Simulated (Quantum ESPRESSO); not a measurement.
# 1T-HfSSe, 1 layer: a series in biaxial strain, part 2 of 8

Wanted: a table for 1T-HfSSe, 1 layer against biaxial strain, and what can be fitted to it.

Quantum ESPRESSO 7.5; plane-wave DFT, PBE, GBRV ultrasoft pseudopotentials.

So far. Step 2 (Relaxing cell and ions of the reference):  The last row is no step: it is a fresh SCF in the final cell with a new plane-wave basis, +0 meV from the row before.

**3. Relaxing the ions, -4 %**

The input, m0.relax.in:

```
&control
  prefix = 'm0.relax'
  outdir = './out'
  pseudo_dir = './pseudo'
  nstep = 40
  forc_conv_thr = 0.0003
  calculation = 'relax'
  tstress = .true.
/
&system
  ibrav = 0
  nat = 3
  ntyp = 3
  ecutwfc = 50
  ecutrho = 250
  occupations = 'smearing'
  smearing = 'fd'
  degauss = 0.002
/
&electrons
  conv_thr = 1e-09
  mixing_beta = 0.4
  electron_maxstep = 120
  mixing_mode = 'plain'
/
&ions
/
ATOMIC_SPECIES
  Se  78.9710  se_pbe_v1.uspp.F.UPF
  Hf  178.4900  hf_pbe_v1.uspp.F.UPF
  S   32.0600  s_pbe_v1.4.uspp.F.UPF
CELL_PARAMETERS angstrom
  3.56508485568000 0.00000000000000 0.00000000000000
  -1.78254242784000 3.08745405120000 0.00000000000000
  0.00000000000000 0.00000000000000 18.36212157500000
ATOMIC_POSITIONS crystal
  Se  0.666666666700 0.333333333300 0.418020281900
  Hf  0.000000000000 0.000000000000 0.506512135400
  S   0.333333333300 0.666666666700 0.582076402300
K_POINTS automatic
  12 12 1 0 0 0
```

Started as:

```console
$ OMP_NUM_THREADS=1 mpirun -n 4 pw.x -nk 4 -in m0.relax.in > m0.relax.out
```

Log:

```text
[banner, memory and clock lines left out]
Program PWSCF v.7.5 starts
[citation notice left out]

[...]
Message from routine setup:
[...]
bravais-lattice index     =            0
     lattice parameter (alat)  =       6.7370  a.u.
     unit-cell volume          =    1363.9229 (a.u.)^3
     number of atoms/cell      =            3
     number of atomic types    =            3
     number of electrons       =        24.00
     number of Kohn-Sham states=           16
     kinetic-energy cutoff     =      50.0000  Ry
     charge density cutoff     =     250.0000  Ry
     scf convergence threshold =      1.0E-09
     mixing beta               =       0.4000
     number of iterations used =            8  plain     mixing
     energy convergence thresh.=      1.0E-04
     force convergence thresh. =      3.0E-04
     Exchange-correlation=  SLA  PW   PBX  PBC
                           (   1   4   3   4   0   0   0)
     nstep                     =           40

[...]
PseudoPot. # 1 for Se read from file:
     ./pseudo/se_pbe_v1.uspp.F.UPF
     Pseudo is Ultrasoft + core correction, Zval =  6.0
     Generated by new atomic code, or converted to UPF format
     Using radial grid of  877 points,  6 beta functions with:
                l(1) =   0
                l(2) =   0
                l(3) =   1
                l(4) =   1
                l(5) =   2
                l(6) =   2
     Q(r) pseudized with  8 coefficients,  rinner =    1.300   1.300   1.300
                                                       1.300   1.300

     PseudoPot. # 2 for Hf read from file:
     ./pseudo/hf_pbe_v1.uspp.F.UPF
     Pseudo is Ultrasoft + core correction, Zval = 12.0
     Generated by new atomic code, or converted to UPF format
     Using radial grid of  921 points,  8 beta functions with:
                l(1) =   0
                l(2) =   0
                l(3) =   0
                l(4) =   1
                l(5) =   1
                l(6) =   2
                l(7) =   2
                l(8) =   3
     Q(r) pseudized with  6 coefficients,  rinner =    1.200   1.200   1.200
                                                       1.200   1.200   1.200
                                                       1.200

     PseudoPot. # 3 for S  read from file:
     ./pseudo/s_pbe_v1.4.uspp.F.UPF
     Pseudo is Ultrasoft + core correction, Zval =  6.0
     Generated by new atomic code, or converted to UPF format
     Using radial grid of  907 points,  6 beta functions with:
                l(1) =   0
                l(2) =   0
                l(3) =   1
                l(4) =   1
                l(5) =   2
                l(6) =   2
     Q(r) pseudized with  8 coefficients,  rinner =    1.300   1.300   1.300
                                                       1.300   1.300

     atomic species   valence    mass     pseudopotential
     Se                6.00    78.97100     Se( 1.00)
     Hf               12.00   178.49000     Hf( 1.00)
     S                 6.00    32.06000     S ( 1.00)

      6 Sym. Ops. (no inversion) found

[...]
number of k points=    19  Fermi-Dirac smearing, width (Ry)=  0.0020
[...]
Dense  grid:    90835 G-vectors     FFT dimensions: (  36,  36, 180)

     Smooth grid:    65233 G-vectors     FFT dimensions: (  32,  32, 160)

     Check: negative core charge=   -0.000005

     Initial potential from superposition of free atoms

     starting charge      21.9999, renormalised to      24.0000

     negative rho (up, down):  1.190E-01 0.000E+00
     Starting wfcs are   21 randomized atomic wfcs

     per-process dynamical memory:    81.4 Mb

     Self-consistent Calculation

     iteration #  1     ecut=    50.00 Ry     beta= 0.40
     Davidson diagonalization with overlap
     ethr =  1.00E-02,  avg # of iterations =  4.3

     negative rho (up, down):  1.152E-01 0.000E+00

     total energy              =    -226.91693318 Ry
     estimated scf accuracy    <       1.00452035 Ry

     iteration #  2     ecut=    50.00 Ry     beta= 0.40
[...]
negative rho (up, down):  1.146E-01 0.000E+00

[...]
total energy              =    -226.93916949 Ry
     estimated scf accuracy    <       0.17736401 Ry

     iteration #  3     ecut=    50.00 Ry     beta= 0.40
[...]
negative rho (up, down):  1.151E-01 0.000E+00

[...]
total energy              =    -226.96491286 Ry
     estimated scf accuracy    <       0.05093444 Ry

     iteration #  4     ecut=    50.00 Ry     beta= 0.40
[...]
negative rho (up, down):  1.156E-01 0.000E+00

[...]
total energy              =    -226.97417889 Ry
     estimated scf accuracy    <       0.02023289 Ry

     iteration #  5     ecut=    50.00 Ry     beta= 0.40
[...]
negative rho (up, down):  1.163E-01 0.000E+00

[...]
total energy              =    -226.97665484 Ry
     estimated scf accuracy    <       0.00353364 Ry

     iteration #  6     ecut=    50.00 Ry     beta= 0.40
[...]
negative rho (up, down):  1.165E-01 0.000E+00

[...]
total energy              =    -226.97712076 Ry
     estimated scf accuracy    <       0.00055660 Ry

[...]
iteration #  9     ecut=    50.00 Ry     beta= 0.40
[...]
negative rho (up, down):  1.168E-01 0.000E+00

[...]
total energy              =    -226.97726676 Ry
     estimated scf accuracy    <       0.00000019 Ry

     iteration # 10     ecut=    50.00 Ry     beta= 0.40
[...]
negative rho (up, down):  1.168E-01 0.000E+00

[...]
total energy              =    -226.97726680 Ry
     estimated scf accuracy    <       0.00000004 Ry

     iteration # 11     ecut=    50.00 Ry     beta= 0.40
[...]
negative rho (up, down):  1.168E-01 0.000E+00

[...]
total energy              =    -226.97726681 Ry
     estimated scf accuracy    <       0.00000002 Ry

     iteration # 12     ecut=    50.00 Ry     beta= 0.40
[...]
negative rho (up, down):  1.168E-01 0.000E+00

[...]
End of self-consistent calculation

          k = 0.0000 0.0000 0.0000 (  8137 PWs)   bands (ev):

   -63.0846 -31.8110 -31.6907 -31.6907 -14.6353 -13.2545  -5.8235  -3.9559
    -3.9559  -2.4670  -0.8485  -0.8485   0.6897   0.6897   1.2254   3.5238

          k = 0.0000 0.0962 0.0000 (  8159 PWs)   bands (ev):

   -63.0840 -31.8076 -31.7074 -31.6944 -14.5474 -13.2506  -5.7225  -4.2047
    -3.9189  -2.2676  -1.4948  -1.1181   0.7139   1.0084   1.4288   3.7002

[...]
the Fermi energy is    -0.6134 ev

!    total energy              =    -226.97726681 Ry
     estimated scf accuracy    <          2.6E-10 Ry
     smearing contrib. (-TS)   =      -0.00000020 Ry
     internal energy E=F+TS    =    -226.97726661 Ry

     The total energy is F=E-TS. E is the sum of the following terms:
     one-electron contribution =    -660.26236762 Ry
     hartree contribution      =     330.55278126 Ry
     xc contribution           =    -114.06310270 Ry
     ewald contribution        =     216.79542245 Ry

     convergence has been achieved in  12 iterations

     negative rho (up, down):  1.168E-01 0.000E+00

     Forces acting on atoms (cartesian axes, Ry/au):

     atom    1 type  1   force =     0.00000000    0.00000000   -0.03117239
     atom    2 type  2   force =     0.00000000    0.00000000   -0.00297678
     atom    3 type  3   force =     0.00000000    0.00000000    0.03414917

     Total force =     0.046333     Total SCF correction =     0.000029

     Computing stress (Cartesian axis) and pressure

     negative rho (up, down):  1.168E-01 0.000E+00
          total   stress  (Ry/bohr**3)                   (kbar)     P=       29.20
   0.00022843   0.00000000   0.00000000           33.60        0.00        0.00
   0.00000000   0.00022843  -0.00000000            0.00       33.60       -0.00
   0.00000000   0.00000000   0.00013873            0.00        0.00       20.41

     BFGS Geometry Optimization
     Energy error            =      2.1E-03 Ry
     Gradient error          =      3.4E-02 Ry/Bohr

     number of scf cycles    =   1
     number of bfgs steps    =   0

     energy             new  =    -226.9772668117 Ry

     new trust radius        =       0.0341491700 bohr
     new conv_thr            =       0.0000000010 Ry

ATOMIC_POSITIONS (crystal)
Se               0.6666666667        0.3333333333        0.4171219260
Hf               0.0000000000        0.0000000000        0.5064263478
S                0.3333333333        0.6666666667        0.5830605458

[...]
NEW-OLD atomic charge density approx. for the potential

     Check: negative core charge=   -0.000005

     negative rho (up, down):  1.167E-01 0.000E+00

     per-process dynamical memory:    88.0 Mb

[...]
!    total energy              =    -226.97911814 Ry
[...]
Total force =     0.033618     Total SCF correction =     0.000079
[...]
number of bfgs steps    =   1
[...]
energy             new  =    -226.9791181444 Ry
[...]
new trust radius        =       0.0375640870 bohr
[...]
!    total energy              =    -226.98049343 Ry
[...]
Total force =     0.019774     Total SCF correction =     0.000031
[...]
number of bfgs steps    =   2
[...]
energy             new  =    -226.9804934319 Ry
[...]
new trust radius        =       0.0531130217 bohr
[...]
!    total energy              =    -226.98123700 Ry
[...]
Total force =     0.000856     Total SCF correction =     0.000020
[...]
number of bfgs steps    =   3
[...]
energy             new  =    -226.9812369968 Ry
[...]
new trust radius        =       0.0017025050 bohr
[...]
Self-consistent Calculation

     iteration #  1     ecut=    50.00 Ry     beta= 0.40
     Davidson diagonalization with overlap
     ethr =  1.00E-06,  avg # of iterations =  2.0

     Threshold (ethr) on eigenvalues was too large:
     Diagonalizing with lowered threshold

     Davidson diagonalization with overlap
     ethr =  2.08E-09,  avg # of iterations =  4.8

     negative rho (up, down):  1.168E-01 0.000E+00

     total energy              =    -226.98123740 Ry
     estimated scf accuracy    <       0.00000112 Ry

[...]
iteration #  8     ecut=    50.00 Ry     beta= 0.40
[...]
negative rho (up, down):  1.168E-01 0.000E+00

[...]
End of self-consistent calculation

          k = 0.0000 0.0000 0.0000 (  8137 PWs)   bands (ev):

   -63.2021 -31.8814 -31.7786 -31.7786 -14.4563 -13.2534  -5.7851  -3.6383
    -3.6383  -2.5344  -0.7786  -0.7786   0.7516   0.7516   1.0135   3.4866

          k = 0.0000 0.0962 0.0000 (  8159 PWs)   bands (ev):

   -63.2016 -31.8783 -31.7942 -31.7821 -14.3725 -13.2430  -5.6827  -3.9271
    -3.6077  -2.3203  -1.4205  -1.0321   0.7286   1.0459   1.2391   3.6580

[...]
the Fermi energy is    -0.6345 ev

!    total energy              =    -226.98123788 Ry
     estimated scf accuracy    <          1.5E-12 Ry
     smearing contrib. (-TS)   =      -0.00000378 Ry
     internal energy E=F+TS    =    -226.98123410 Ry

     The total energy is F=E-TS. E is the sum of the following terms:
     one-electron contribution =    -648.56923149 Ry
     hartree contribution      =     324.68127362 Ry
     xc contribution           =    -113.97822014 Ry
     ewald contribution        =     210.88494391 Ry

     convergence has been achieved in   8 iterations

     negative rho (up, down):  1.168E-01 0.000E+00

     Forces acting on atoms (cartesian axes, Ry/au):

     atom    1 type  1   force =     0.00000000    0.00000000   -0.00013515
     atom    2 type  2   force =     0.00000000    0.00000000    0.00023923
     atom    3 type  3   force =     0.00000000    0.00000000   -0.00010407

     Total force =     0.000294     Total SCF correction =     0.000003

     Computing stress (Cartesian axis) and pressure

     negative rho (up, down):  1.168E-01 0.000E+00
          total   stress  (Ry/bohr**3)                   (kbar)     P=       15.35
   0.00015501   0.00000000  -0.00000000           22.80        0.00       -0.00
   0.00000000   0.00015501  -0.00000000            0.00       22.80       -0.00
  -0.00000000  -0.00000000   0.00000298           -0.00       -0.00        0.44

     Energy error            =      8.8E-07 Ry
     Gradient error          =      2.4E-04 Ry/Bohr

     bfgs converged in   5 scf cycles and   4 bfgs steps
     (criteria: energy <  1.0E-04 Ry, force <  3.0E-04 Ry/Bohr)

     End of BFGS Geometry Optimization

     Final energy             =    -226.9812378807 Ry

     File ./out/m0.relax.bfgs deleted, as requested
Begin final coordinates

ATOMIC_POSITIONS (crystal)
Se               0.6666666667        0.3333333333        0.4145883492
Hf               0.0000000000        0.0000000000        0.5063120698
S                0.3333333333        0.6666666667        0.5857084007
End final coordinates

[...]
```

Wall time 3 min (4 MPI ranks of Arm Neoverse N1, shared host); peak memory 0.98 GiB.

The steps of the relaxation:

| step | energy less that of the first step (eV) | largest force (eV/Å) |
| --- | --- | --- |
| 1 | 0.0000 | 0.8780 |
| 2 | -0.0252 | 0.6297 |
| 3 | -0.0439 | 0.3646 |
| 4 | -0.0540 | 0.0169 |
| 5 | -0.0540 | 0.0062 |

The atoms that moved most (Å):

| atom | dx | dy | dz | length |
| --- | --- | --- | --- | --- |
| S3 | 0.000 | 0.000 | 0.067 | 0.067 |
| Se1 | 0.000 | 0.000 | -0.063 | 0.063 |

Final coordinates:

```xyz
3
Lattice="3.5651 0.0000 0.0000 -1.7825 3.0875 0.0000 0.0000 0.0000 18.3621" Properties=species:S:1:pos:R:3
Se    1.7825    1.0292    7.6127
Hf    0.0000    0.0000    9.2970
S     0.0000    2.0583   10.7548
```

The relaxation lowers the energy by 18 meV an atom.

This step gave:

| Property | Result |
| --- | --- |
| free energy | -3088.2371 eV |
| Fermi energy | -0.6345 eV |

(Part 2 of 8 ends here.)

[Logs are printed without paths, hosts, clocks, repeated set-up lines and the standing remarks that a program may print on its own settings, such as how far it seeks lower states.]

[Hosts, paths, dates, database ids (printed as entryN), source tags and the programs' standing remarks are cut or masked in the printed files.]

[Maps of the electrostatic potential energy from the unnamed code leave out the sawtooth potential of an applied field or a dipole correction, so their vacuum need not be flat; planar profiles and work functions include it.]
